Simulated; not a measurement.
# Amorphous P2O5: valence band and core levels, part 6 of 7

Aim: make a small model of amorphous P2O5 and see how disorder spreads its core levels and valence spectrum.

DFT, PBEsol, plane-wave PAW, scalar-relativistic; PAW set soft_1.

So far. Step 5 (Dynamics at 300 K): Beyond half the shortest lattice vector, 4.3 Å, g(r) counts periodic images.

### Step 7. Valence states

First the ground state, then the DOS by atom and shell, which the cross sections turn into spectra.

input.yaml reads:

```yaml
crystal:
  lattice:
    - [8.503513305, 0.0, 0.0]
    - [0.0, 8.503513305, 0.0]
    - [0.0, 0.0, 8.503513305]
  atoms:
    - { symbol: P, position: [0.4449456542, 0.4546541173, 0.3718212905] }
    - { symbol: P, position: [0.3939502039, 1.1203696527, 0.7056049279] }
    - { symbol: P, position: [0.6013247265, 0.4133517051, 0.653632846] }
    - { symbol: P, position: [-0.1133372921, 0.4245822992, 0.8505918055] }
    - { symbol: P, position: [1.1114250387, 0.1213235794, 0.1578335327] }
    - { symbol: P, position: [0.2502834245, 0.1837910965, 0.4091894795] }
    - { symbol: P, position: [0.4467500356, 0.5511003888, 0.0154315409] }
    - { symbol: P, position: [1.002703924, 0.7998356071, 0.5993801932] }
    - { symbol: P, position: [0.7590055909, 0.728030274, 0.7664547289] }
    - { symbol: P, position: [0.2480633199, 0.3990427921, 0.7729064888] }
    - { symbol: P, position: [0.511662882, 0.8932082432, 0.9481036463] }
    - { symbol: P, position: [0.8845947338, 0.9008249746, 0.2921087447] }
    - { symbol: O, position: [0.0654249041, 0.4106339037, 0.7830347576] }
    - { symbol: O, position: [0.9677110201, 0.9246019346, 0.4558969518] }
    - { symbol: O, position: [1.1677627679, 0.8049978452, 0.6470734075] }
    - { symbol: O, position: [0.5565131496, 0.2235928744, 0.6780889811] }
    - { symbol: O, position: [0.4625818871, 0.9503773026, 0.773074227] }
    - { symbol: O, position: [0.4939196034, 1.0131411746, 0.0682680145] }
    - { symbol: O, position: [0.3361895333, 0.5450570983, 0.4697219516] }
    - { symbol: O, position: [0.2203775876, 1.0346718581, 0.2944975603] }
    - { symbol: O, position: [0.0010708769, 0.5243208916, 1.3424607015] }
    - { symbol: O, position: [0.3612072024, 1.0665563188, 0.5299509235] }
    - { symbol: O, position: [0.4014089892, 0.2768029585, 0.3353558354] }
    - { symbol: O, position: [-0.0020292703, 0.7622452262, 0.1967584206] }
    - { symbol: O, position: [0.6813595499, 0.8233949454, 0.9220851474] }
    - { symbol: O, position: [0.4655265039, 0.5322332813, 0.2006211647] }
    - { symbol: O, position: [0.7898716761, 1.3830613902, 0.6944967831] }
    - { symbol: O, position: [0.8839133339, 0.870050457, 0.7340532328] }
    - { symbol: O, position: [0.4088398906, 0.7324906926, -0.0162942807] }
    - { symbol: O, position: [-0.0886222464, 0.6483983002, 0.5620259292] }
    - { symbol: O, position: [0.8720061989, 0.6084490372, 0.8755876834] }
    - { symbol: O, position: [0.5875270058, 0.4891496321, 0.9369450513] }
    - { symbol: O, position: [0.718811786, 0.8595712856, 0.2866768532] }
    - { symbol: O, position: [1.1258258443, 0.2801866405, 0.2427332614] }
    - { symbol: O, position: [-0.1164762056, 0.5278150299, 0.2698379782] }
    - { symbol: O, position: [0.108385421, -0.3024534264, 0.2856081422] }
    - { symbol: O, position: [0.1535067513, 1.0940615981, -0.0066419944] }
    - { symbol: O, position: [0.6156326815, 0.4293535281, 0.4500782952] }
    - { symbol: O, position: [-0.1312265342, 0.3249192301, -0.0112681491] }
    - { symbol: O, position: [0.1550634355, 1.2638743849, 0.5334392946] }
    - { symbol: O, position: [0.93586032, 0.0502970603, 0.1960497982] }
    - { symbol: O, position: [0.2876445104, 0.4685691085, -0.0388741141] }
kpoints:
  mp_grid: { grid: [2, 2, 2] }
scf:
  occupations: { method: fermi_dirac, width: 0.03 }
  n_extra_bands: 30
hamiltonian:
  xc: pbesol
  pseudopotentials: { kind: paw, paw: { folder: soft_1 }, xc_functional: pbe }
output:
  forces: true
  dos:
    projected:
      site_lists:
        P: [0, 1, 2, 3, 4, 5, 6, 7, 8, 9, 10, 11]
        O: [12, 13, 14, 15, 16, 17, 18, 19, 20, 21, 22, 23, 24, 25, 26, 27, 28, 29, 30, 31, 32, 33, 34, 35, 36, 37, 38, 39, 40, 41]
    de: 0.05
    e_range: [-30, 12]
    method: { smearing: { sigma: 0.15, scheme: gaussian } }
  write_density: true
  write_potential: true
  elf: true
  volumetric_format: npy
```

Run with:

```console
$ dft run input.yaml --threads 8 --pin off --max-ram 23552MiB --backend cpu --events-out ev --progress --plain --runs-dir out
```

Numbers of over 12 decimals in the logs are rounded to 6 here.

Log:

```text
[...]
Crystal: 42 atoms, lattice volume = 614.887 Å³
Basis set: ecut = 420 eV, 11981 PW (Γ), exchange–correlation on 120×120×120 points (8 copies of the dense FFT grid, shifted against one another)
Bands: 150, of which v1, the nominal top of the filled ones, is band 120 counted from 1 (119 counted from 0)
Symmetry: 1 space group operations
[...]
k-points: 8
[...]
SCF iter   1: F=—  HF=-25721.385771 eV  |F-HF|=—  |Δ(HF+E_count)|=         —  Δρ=1.22e-1  dr2=1.27e2  ethr=3.10e-3  ⟨swp⟩=8.1  Hψ=6144  notcnv=0  defer=108
[...]
SCF iter  19: F=-25696.448895 eV  HF=-25696.448895 eV  |F-HF|=5.37e-8  |Δ(HF+E_count)|=   3.98e-7  Δρ=2.46e-6  dr2=5.99e-8  ethr=4.17e-11  ⟨swp⟩=28.8  Hψ=14749  notcnv=0
SCF 1 converged in 19 iterations: F = -25696.448895 eV  dr2 = 5.99e-8
[...]
SCF converged after 19 iterations
Free energy (F): -25696.448895 eV
[...]
Internal energy: -25696.442498 eV  (E = F + TS)
E sigma→0 (E₀):  -25696.445697 eV
Entropy (-TS):   -0.006396 eV (-0.152 meV/atom)
Fermi energy:    2.326897 eV
[...]
--- Forces (eV/Å), atoms counted from 1 ---
  atom   1  P     -0.00211184    -0.01792979     0.00725544
  atom   2  P     -0.01853114     0.01617975     0.00963521
  atom   3  P     -0.01154529    -0.00974817     0.00993763
  atom   4  P     -0.00968364    -0.00326517     0.01395162
  atom   5  P     -0.00380038     0.01975419     0.01399660
  atom   6  P     -0.00520982     0.01376371     0.03956978
  atom   7  P      0.02096875    -0.00191074     0.00247093
  atom   8  P     -0.00753573     0.00239205    -0.00032926
  atom   9  P      0.00169409    -0.00167551    -0.00315802
  atom  10  P      0.00544157     0.00965323     0.02946146
  atom  11  P     -0.01251831     0.01913075    -0.01780651
  atom  12  P     -0.01147392     0.00680024     0.00308251
  atom  13  O      0.00828223     0.00535128    -0.01271721
  atom  14  O      0.02705903    -0.00872232    -0.01753899
  atom  15  O     -0.00961009     0.00253596    -0.00257766
  atom  16  O      0.01485488     0.02208444    -0.01097324
  atom  17  O      0.00056150    -0.02131287     0.01512646
  atom  18  O      0.00717352    -0.01411090     0.00160582
  atom  19  O      0.01126472    -0.00196588    -0.00232236
  atom  20  O     -0.00040677    -0.01318984    -0.01289125
  atom  21  O     -0.00737690     0.01282299    -0.01489965
  atom  22  O      0.01488446    -0.01281819    -0.00725880
  atom  23  O     -0.00468842     0.00523162    -0.00627107
  atom  24  O      0.00222844     0.00400682     0.01815300
  atom  25  O      0.00155119     0.00394048     0.00203201
  atom  26  O     -0.02899068     0.02553992     0.00453795
  atom  27  O      0.00571802    -0.00557709     0.00066308
  atom  28  O     -0.00189938     0.00823761     0.01080090
  atom  29  O     -0.00258390     0.00737762     0.01054038
  atom  30  O      0.00486405    -0.01046348    -0.00471180
  atom  31  O      0.00233149    -0.00447796     0.00268558
  atom  32  O      0.00238724    -0.01466652    -0.00517936
  atom  33  O     -0.00346377    -0.00941655    -0.00055366
  atom  34  O     -0.00262221    -0.00134872    -0.01797639
  atom  35  O      0.01629912    -0.00098972     0.01498823
  atom  36  O     -0.01041073    -0.00630640    -0.00383629
  atom  37  O      0.00337235     0.00055736    -0.00753473
  atom  38  O      0.00098844    -0.00116482     0.00272305
  atom  39  O      0.00149056     0.00586062    -0.01453465
  atom  40  O     -0.00604121    -0.01012759    -0.02355853
  atom  41  O      0.01159858    -0.00681636    -0.00282690
  atom  42  O     -0.00443411    -0.01323709    -0.02371589
  max |Σ_I F_I| component: 7.60e-5 eV/Å
--- Band table (eV; the first three rows and the last of 8) ---
  k-point 0: bands = [... 116 lower, 1.3896, 1.5892, 1.7250, 2.2167, 2.4711, 3.9722, 4.2280, 5.6960, ... 26 higher]
  k-point 1: bands = [... 116 lower, 1.4267, 1.5557, 1.6625, 2.2009, 2.4826, 3.9717, 4.2145, 5.8811, ... 26 higher]
  k-point 2: bands = [... 116 lower, 1.4007, 1.6037, 1.7623, 2.1967, 2.4611, 3.9601, 4.2201, 5.7513, ... 26 higher]
  k-point 7: bands = [... 116 lower, 1.4320, 1.5604, 1.6711, 2.1329, 2.4772, 3.9613, 4.1850, 6.0998, ... 26 higher]
```

Elapsed: 18 s, on 8 threads of Arm Neoverse V1, shared host; peak memory 3.1 GiB.

A gap read on the k-mesh alone can miss the band edges.

Numbers from this step:

```
smearing term TS                               : 0.006396 eV
gap on the k-mesh                              : 0.2291 eV
zero of energy                                 : valence-band maximum
share of occupied states in no projected shell : 0.0148 of the occupied states in the window
```

The DOS has structure finer than the step of the table below, so its rows give means over 2 eV, whole bins alone (the curve runs from -29.9 to 7.74 eV). Peaks (eV: height): total -18.6: 28.0, -4.8: 23.2, -3.6: 26.3, -1.7: 34.7; O 2p -9.3: 8.63, -8.5: 12.0, -3.6: 23.1, -1.7: 31.6; P 3p -18.6: 5.13, 4.7: 4.57, 5.8: 6.00, 7.0: 6.82; O 2s -22.6: 7.20, -20.1: 11.3, -18.6: 19.5, -17.9: 7.96; P 3s -22.6: 2.88, 5.3: 2.42, 6.4: 2.20, 7.4: 2.15.

DOS against E, zero at the valence-band maximum; means over each step; values in states/eV/cell:

| E (eV) | total | O 2p | P 3p | O 2s | P 3s |
| --- | --- | --- | --- | --- | --- |
| -28 | 1.000 | 0.243 | 0.00236 | 0.741 | 3.8e-4 |
| -26 | 0 | 0 | 0 | 0 | 0 |
| -24 | 1.18 | 0.175 | 0.0438 | 0.873 | 0.0853 |
| -22 | 8.39 | 0.471 | 0.925 | 5.27 | 1.66 |
| -20 | 8.45 | 0.279 | 1.62 | 6.15 | 0.309 |
| -18 | 8.97 | 0.492 | 1.66 | 6.32 | 0.407 |
| -16 | 1.000 | 0.208 | 0.0596 | 0.718 | 0.00917 |
| -14 | 2.11 | 0.863 | 0.136 | 0.797 | 0.300 |
| -12 | 4.32 | 2.44 | 0.531 | 0.381 | 0.910 |
| -10 | 5.55 | 3.65 | 0.880 | 0.381 | 0.545 |
| -8 | 10.9 | 7.46 | 2.13 | 0.706 | 0.436 |
| -6 | 15.9 | 11.5 | 1.96 | 1.68 | 0.390 |
| -4 | 23.1 | 19.8 | 1.27 | 1.22 | 0.312 |
| -2 | 23.4 | 21.1 | 1.16 | 0.330 | 0.294 |
| 0 | 6.77 | 5.29 | 0.638 | 0.0498 | 0.660 |
| 2 | 2.00 | 1.19 | 0.641 | 0.0312 | 0.110 |
| 4 | 3.90 | 0.621 | 1.91 | 0.504 | 0.487 |
| 6 | 12.5 | 2.81 | 4.98 | 1.24 | 1.74 |

Sums over each group's atoms; a table of it gives point samples, which can step over narrow peaks. The DOS of the group by E, zero at the valence-band maximum; values in states/eV:

| E (eV) | O: O 2p | P: P 3p | O: O 2s | P: P 3s |
| --- | --- | --- | --- | --- |
| -27.5 | 0 | 0 | 0 | 0 |
| -25.0 | 8.2e-4 | 1.7e-4 | 0.00374 | 1.7e-4 |
| -22.5 | 0.529 | 0.799 | 5.51 | 2.17 |
| -20.0 | 0.330 | 2.67 | 10.0 | 0.159 |
| -17.5 | 0.0322 | 0.153 | 0.478 | 0.0124 |
| -15.0 | 0 | 0 | 0 | 0 |
| -12.5 | 2.06 | 0.439 | 0.308 | 0.817 |
| -10.0 | 1.21 | 0.371 | 0.117 | 0.219 |
| -7.5 | 7.57 | 2.99 | 0.871 | 0.753 |
| -5.0 | 17.5 | 1.84 | 1.53 | 0.269 |
| -2.5 | 12.3 | 0.631 | 0.210 | 0.0996 |
| 0.0 | 4.00 | 1.01 | 0.0805 | 1.68 |
| 2.5 | 0.00236 | 0.00694 | 1.6e-4 | 0.00119 |
| 5.0 | 1.13 | 2.97 | 0.815 | 0.900 |
| 7.5 | 3.38 | 5.57 | 1.04 | 1.97 |

Simulated valence spectra by photon energy, shown to 13 eV, since a deeper line would dwarf them at some energies; the 100 % can be that line's tail at the edge; this run's widths, added to any smearing of the DOS itself: Gaussian 0.6 eV, Lorentzian 0.1 eV. The intensity by binding energy, zero at the valence-band maximum; values in % of the maximum within 13 eV:

| binding energy (eV) | 21.2 eV | 150 eV | 1486.7 eV | 8047.8 eV |
| --- | --- | --- | --- | --- |
| -1.0 | 0.790 | 0.862 | 1.12 | 1.31 |
| -0.5 | 2.61 | 3.03 | 5.79 | 8.84 |
| 0.0 | 11.0 | 13.2 | 28.2 | 45.0 |
| 0.5 | 32.5 | 34.8 | 45.0 | 56.1 |
| 1.0 | 66.6 | 67.7 | 59.4 | 49.3 |
| 1.5 | 93.6 | 93.6 | 69.9 | 41.6 |
| 2.0 | 93.1 | 93.2 | 68.8 | 38.3 |
| 2.5 | 64.4 | 65.3 | 52.3 | 33.1 |
| 3.0 | 70.9 | 74.0 | 70.7 | 55.9 |
| 3.5 | 81.5 | 86.0 | 84.6 | 65.7 |
| 4.0 | 78.9 | 85.2 | 91.9 | 75.0 |
| 4.5 | 69.5 | 76.3 | 86.8 | 72.1 |
| 5.0 | 65.7 | 74.3 | 92.0 | 79.3 |
| 5.5 | 55.0 | 65.4 | 94.8 | 89.6 |
| 6.0 | 47.9 | 60.3 | 99.6 | 99.0 |
| 6.5 | 36.3 | 47.3 | 84.6 | 87.2 |
| 7.0 | 25.8 | 33.8 | 61.4 | 65.7 |
| 7.5 | 29.8 | 38.3 | 67.5 | 72.5 |
| 8.0 | 32.6 | 39.1 | 57.9 | 56.5 |
| 8.5 | 33.5 | 38.7 | 50.1 | 43.9 |
| 9.0 | 22.5 | 26.4 | 36.9 | 36.5 |
| 9.5 | 19.7 | 24.0 | 40.0 | 45.9 |
| 10.0 | 10.7 | 13.9 | 27.7 | 35.6 |
| 10.5 | 10.5 | 14.6 | 34.2 | 48.1 |
| 11.0 | 10.8 | 19.5 | 51.4 | 76.5 |
| 11.5 | - | 16.6 | 45.8 | 70.4 |
| 12.0 | - | 12.7 | 36.2 | 57.0 |
| 12.5 | - | 11.2 | 32.5 | 51.5 |

Maxima picked by a test of local sharpness, so broad peaks and shoulders can be missing; peaks within 0.45 eV of a curve's cut are left out. Valence peaks, by row, the first 40 of 43 rows:

| photon energy (eV) | binding energy (eV) | height (% of the maximum within 13 eV) | main shell | its share (%) |
| --- | --- | --- | --- | --- |
| 21.2 | 8.34 | 34.81 | O 2p | 96.68 |
| 21.2 | 3.64 | 82.26 | O 2p | 99.17 |
| 21.2 | 1.74 | 100 | O 2p | 99.17 |
| 150 | 28.24 | 12.72 | O 2s | 81.93 |
| 150 | 24.44 | 12.89 | O 2s | 84.71 |
| 150 | 20.24 | 53.04 | O 2s | 88.11 |
| 150 | 18.54 | 75.37 | O 2s | 85.39 |
| 150 | 15.99 | 12.8 | O 2s | 80.99 |
| 150 | 13.84 | 14.22 | O 2s | 71.62 |
| 150 | 13.09 | 12.4 | O 2p | 62.09 |
| 150 | 11.09 | 19.77 | O 2p | 64.66 |
| 150 | 8.34 | 40.22 | O 2p | 80.09 |
| 150 | 7.74 | 39.5 | O 2p | 73.22 |
| 150 | 3.74 | 87.36 | O 2p | 89.02 |
| 150 | 1.74 | 100 | O 2p | 94.85 |
| 1487 | 28.24 | 56.05 | O 2s | 97.65 |
| 1487 | 24.44 | 61.03 | O 2s | 93.96 |
| 1487 | 22.44 | 196.4 | O 2s | 75.21 |
| 1487 | 21.39 | 198.8 | O 2s | 82.03 |
| 1487 | 20.24 | 265.1 | O 2s | 92.61 |
| 1487 | 18.54 | 374 | O 2s | 90.38 |
| 1487 | 15.99 | 57.1 | O 2s | 95.37 |
| 1487 | 13.89 | 59.84 | O 2s | 90.94 |
| 1487 | 11.14 | 52.92 | P 3s | 47.98 |
| 1487 | 9.44 | 40.4 | O 2s | 32.96 |
| 1487 | 7.59 | 67.86 | O 2s | 40.12 |
| 1487 | 6.04 | 100 | O 2s | 56.38 |
| 1487 | 4.04 | 92.04 | O 2p | 42.58 |
| 1487 | 1.74 | 73.46 | O 2p | 68.31 |
| 8048 | 28.24 | 66.55 | O 2s | 99.31 |
| 8048 | 24.44 | 74.88 | O 2s | 92.46 |
| 8048 | 22.49 | 277.3 | O 2s | 64.05 |
| 8048 | 21.49 | 264.1 | O 2s | 73.55 |
| 8048 | 20.24 | 319.3 | O 2s | 92.83 |
| 8048 | 18.54 | 458.2 | O 2s | 89.08 |
| 8048 | 15.99 | 68 | O 2s | 96.7 |
| 8048 | 13.84 | 73.81 | O 2s | 87.51 |
| 8048 | 13.14 | 61.84 | P 3s | 74.94 |
| 8048 | 11.14 | 79.52 | P 3s | 70.18 |
| 8048 | 7.54 | 72.76 | O 2s | 44.8 |

The intensity has structure finer than the step of the table below, so its rows give means over 1 eV, whole bins alone (the curve runs from -29.9 to 1.44 eV). Peaks (eV: height): P K-beta -20.3: 84.7, -18.6: 99.9, -7.5: 98.5, -1.6: 59.5; P K-beta, E along x -18.7: 93.3, -7.5: 106, -1.6: 60.9; P K-beta, E along y -20.3: 80.5, -18.6: 107, -8.5: 95.9, -5.8: 108; P K-beta, E along z -20.3: 94.2, -18.5: 101, -7.4: 104; P L2,3 -22.5: 100.0, -18.6: 40.8, -11.3: 56.9, -0.4: 49.7.

Shapes are the site's partial DOS without matrix elements, which overweights lines from ligand s bands. Table of intensity by emission energy less the core level's binding energy, zero at the valence-band maximum; means over each step; 7 of 9 lines; values in % of the unpolarised maximum:

| emission energy less the core level's binding energy (eV) | P K-beta | P K-beta, E along x | P K-beta, E along y | P K-beta, E along z | P L2,3 | O K | O K, E along x |
| --- | --- | --- | --- | --- | --- | --- | --- |
| -29 | 0.648 | 0.631 | 0.670 | 0.643 | 0.0409 | 0.536 | 1.09 |
| -28 | 0.870 | 0.829 | 0.933 | 0.847 | 0.0719 | 1.39 | 2.89 |
| -27 | 1.01 | 1.03 | 0.975 | 1.03 | 0.0620 | 0.141 | 0.249 |
| -26 | 1.47 | 1.54 | 1.39 | 1.48 | 0.109 | 0.0815 | 0.104 |
| -25 | 3.25 | 3.78 | 3.14 | 2.84 | 1.82 | 0.653 | 0.883 |
| -24 | 5.92 | 6.33 | 5.44 | 5.98 | 4.21 | 0.831 | 1.11 |
| -23 | 19.4 | 18.7 | 16.8 | 22.7 | 58.8 | 1.10 | 1.11 |
| -22 | 42.6 | 45.8 | 37.7 | 44.1 | 87.5 | 1.99 | 1.93 |
| -21 | 66.7 | 67.4 | 60.4 | 72.3 | 48.5 | 1.72 | 1.84 |
| -20 | 79.5 | 77.2 | 75.1 | 86.0 | 14.0 | 1.30 | 1.45 |
| -19 | 83.8 | 85.0 | 86.3 | 80.2 | 25.9 | 2.31 | 2.60 |
| -18 | 72.3 | 72.3 | 69.0 | 75.7 | 20.4 | 2.11 | 2.22 |
| -17 | 17.8 | 21.2 | 14.7 | 17.4 | 1.07 | 0.545 | 0.774 |
| -16 | 8.38 | 9.77 | 7.86 | 7.50 | 0.951 | 1.50 | 2.40 |
| -15 | 4.98 | 5.52 | 4.50 | 4.92 | 0.368 | 0.650 | 0.942 |
| -14 | 8.35 | 9.51 | 5.80 | 9.73 | 9.30 | 3.33 | 5.26 |
| -13 | 18.4 | 18.8 | 12.8 | 23.6 | 42.6 | 7.87 | 9.59 |
| -12 | 25.5 | 24.3 | 24.7 | 27.5 | 46.2 | 9.76 | 9.64 |
| -11 | 35.6 | 36.4 | 37.5 | 32.7 | 50.5 | 13.0 | 11.5 |
| -10 | 43.7 | 39.1 | 48.2 | 43.9 | 26.6 | 13.9 | 11.8 |
| -9 | 68.6 | 67.2 | 79.6 | 58.9 | 19.1 | 25.7 | 22.6 |
| -8 | 91.7 | 97.8 | 91.1 | 86.4 | 22.7 | 33.3 | 33.9 |
| -7 | 92.1 | 94.8 | 82.6 | 98.8 | 25.9 | 31.1 | 32.6 |
| -6 | 92.1 | 86.6 | 102 | 87.2 | 21.9 | 49.2 | 48.2 |
| -5 | 80.8 | 76.5 | 84.9 | 81.0 | 16.9 | 67.8 | 68.5 |
| -4 | 60.6 | 60.0 | 58.6 | 63.2 | 16.6 | 81.9 | 82.0 |
| -3 | 48.7 | 47.4 | 51.3 | 47.5 | 17.4 | 77.2 | 78.1 |
| -2 | 55.4 | 54.4 | 65.6 | 46.1 | 13.8 | 91.1 | 87.4 |
| -1 | 53.7 | 55.9 | 58.5 | 46.7 | 34.8 | 68.3 | 64.9 |
| 0 | 27.9 | 31.8 | 26.0 | 26.0 | 36.2 | 15.9 | 14.2 |

Sums over each group's atoms; left-over states aren't shared out by site. Site centres, by row:

| group | element | shell | occupied states | centre of occupied part (eV) | centre up to the window's top (eV) |
| --- | --- | --- | --- | --- | --- |
| P | P | 3s | 12.5 | -12.93 | -6.714 |
| P | P | 3p | 25.91 | -10.67 | -3.599 |
| O | O | 2s | 51.24 | -17.58 | -15.74 |
| O | O | 2p | 146.3 | -4.986 | -4.172 |

Valence density in the bc plane at fractional x = 0.869, with atoms of P and O within 0.2 Å of it. It is the smooth field of the valence electrons, not physical close to the nuclei.

Values in e/Å³, 13 rows by 16 columns, each cell a mean:
```
0.0 0.0 0.0 0.2 2.2 4.7 2.0 0.5 0.6 1.7 1.4 0.3 0.0 0.0 0.0 0.0
0.0 0.0 0.0 0.1 0.4 0.9 0.6 0.5 1.6 5.5 4.6 0.8 0.2 0.2 0.1 0.1
0.0 0.0 0.0 0.0 0.1 0.4 0.7 0.6 0.7 1.5 1.4 0.6 0.6 2.0 2.2 0.5
0.1 0.0 0.0 0.0 0.1 0.7 1.2 0.6 0.2 0.2 0.3 0.4 0.9 4.2 5.1 1.0
0.0 0.0 0.0 0.0 0.1 0.4 0.7 0.3 0.1 0.4 1.1 0.7 0.4 0.9 0.9 0.2
0.0 0.0 0.0 0.0 0.0 0.1 0.1 0.1 0.1 1.3 3.8 1.8 0.4 0.2 0.2 0.1
0.1 0.0 0.0 0.0 0.0 0.0 0.0 0.0 0.1 0.5 1.2 0.6 0.2 0.2 0.4 0.4
0.2 0.0 0.0 0.0 0.0 0.0 0.0 0.1 0.1 0.1 0.1 0.1 0.1 0.3 0.6 0.5
0.3 0.1 0.0 0.0 0.0 0.0 0.1 0.8 2.3 1.1 0.2 0.1 0.2 0.5 0.4 0.5
1.0 0.7 0.2 0.0 0.0 0.0 0.1 1.8 5.8 2.9 0.3 0.1 0.3 0.6 0.4 0.7
1.5 1.4 0.3 0.0 0.0 0.0 0.1 0.3 0.9 0.5 0.1 0.1 0.2 0.3 0.3 0.5
0.3 0.3 0.1 0.1 0.2 0.4 0.2 0.1 0.0 0.0 0.0 0.0 0.0 0.0 0.1 0.1
0.0 0.0 0.0 0.2 2.2 4.6 1.5 0.2 0.1 0.1 0.1 0.0 0.0 0.0 0.0 0.0
```
Columns run along b (8.5 Å), rows up along c (8.5 Å). Atoms in or near the plane, at fractional coordinates: P at (0.42, 0.85), P at (0.90, 0.29), O at (0.87, 0.73), O at (0.61, 0.88), O at (0.53, 0.27), O at (0.32, 0.99).

Electrostatic potential energy in the bc plane at fractional x = 0.869, with atoms of P and O within 0.2 Å of it. With pseudopotentials it is smooth inside the atoms' cores, unlike the true potential.

Ten even steps from '0' (-43 eV) to '9' (10 eV), each cell a mean:
```
999999510277888899999999
999999842223652369999999
999999974000320048899999
999999973000220147888999
999999984001565566775579
999999987545788876641149
999999997568899877740038
999999997679999888763369
999999999899998778877899
999999999999996236888899
999999999999995226888999
999999999999997558988899
999999999999999999998888
999999999999999999988778
899999999999889999986446
789999999997558999862002
689999999984114899850001
678999999983004899861001
546999999996226999874225
657999999999889999987777
889999999999999999999889
999999999999999999999999
999999854799999999999999
999999511389999999999999
```
Columns run along b (8.5 Å; values clipped at the 3rd and 97th percentile), rows up along c (8.5 Å). Atoms in or near the plane, at fractional coordinates: P at (0.42, 0.85), P at (0.90, 0.29), O at (0.87, 0.73), O at (0.61, 0.88), O at (0.53, 0.27), O at (0.32, 0.99).

ELF in the bc plane at fractional x = 0.869, with atoms of P and O within 0.2 Å of it. It is the smooth field of the valence electrons, not physical close to the nuclei.

Ten even steps from '0' (0.00) to '9' (0.87), each cell a mean:
```
000048975884269973000000
000037888864689994000000
000024688413885685101111
200001354102886785235665
510000124433678874489998
620000146875234433697799
620001367885101122586699
410001478885102432268897
000001478973037874236753
000000246741169987422210
210000012200279988521222
530000000000169998412567
630000000000015885103677
410000000000000221013676
200000000012321000024565
221100000147876200243123
555420000389879500242002
788740000389789611243015
899850000179999512234336
899830000026897212212336
899610133101332001100125
776202688620000000000013
331006999962000000000001
000028986873025530000000
```
Columns run along b (8.5 Å), rows up along c (8.5 Å). Atoms in or near the plane, at fractional coordinates: P at (0.42, 0.85), P at (0.90, 0.29), O at (0.87, 0.73), O at (0.61, 0.88), O at (0.53, 0.27), O at (0.32, 0.99).

The spectra weight each projected shell by its atomic cross section (Dirac–Hartree–Slater) and angular factor, for unpolarised light with the analyser at 54.7° from the beam. Broadening, on top of any smearing of the DOS itself: a Gaussian of 0.6 eV and a Lorentzian of 0.1 eV plus 0 times the binding energy (full widths), Fermi edge at 77 K. Curves are cut 10 eV under the photon energy, above any shell that the free atom's threshold puts out of reach, or at the lower edge of the window: 11.2 eV at 21.2 eV, 29.9 eV at 150 eV, 29.9 eV at 1486.7 eV and 29.9 eV at 8047.8 eV. Dipole terms alone, which is rough above 3 keV; no background, satellites or final-state effects.

How the area divides among the shells (%):

| shell | 21.2 eV | 150 eV | 1486.7 eV | 8047.8 eV |
| --- | --- | --- | --- | --- |
| O 2s | 0.0 | 31.6 | 68.0 | 70.3 |
| O 2p | 98.2 | 60.0 | 13.0 | 2.6 |
| P 3s | 0.1 | 2.8 | 13.2 | 24.8 |
| P 3p | 1.7 | 5.6 | 5.8 | 2.3 |

The largest force component on a free atom is 0.040 eV/Å, a little over the usual target of 0.03 eV/Å.

[end of part 6 of 7]

[Logs are printed without paths, hosts, clocks, repeated set-up lines and the standing remarks that a program may print on its own settings, such as how far it seeks lower states.]

[Hosts, paths, dates, database ids (printed as entryN), source tags and the programs' standing remarks are cut or masked in the printed files.]

[Maps of the electrostatic potential energy from the program leave out the sawtooth potential of an applied field or a dipole correction, so their vacuum need not be flat; work functions include it.]
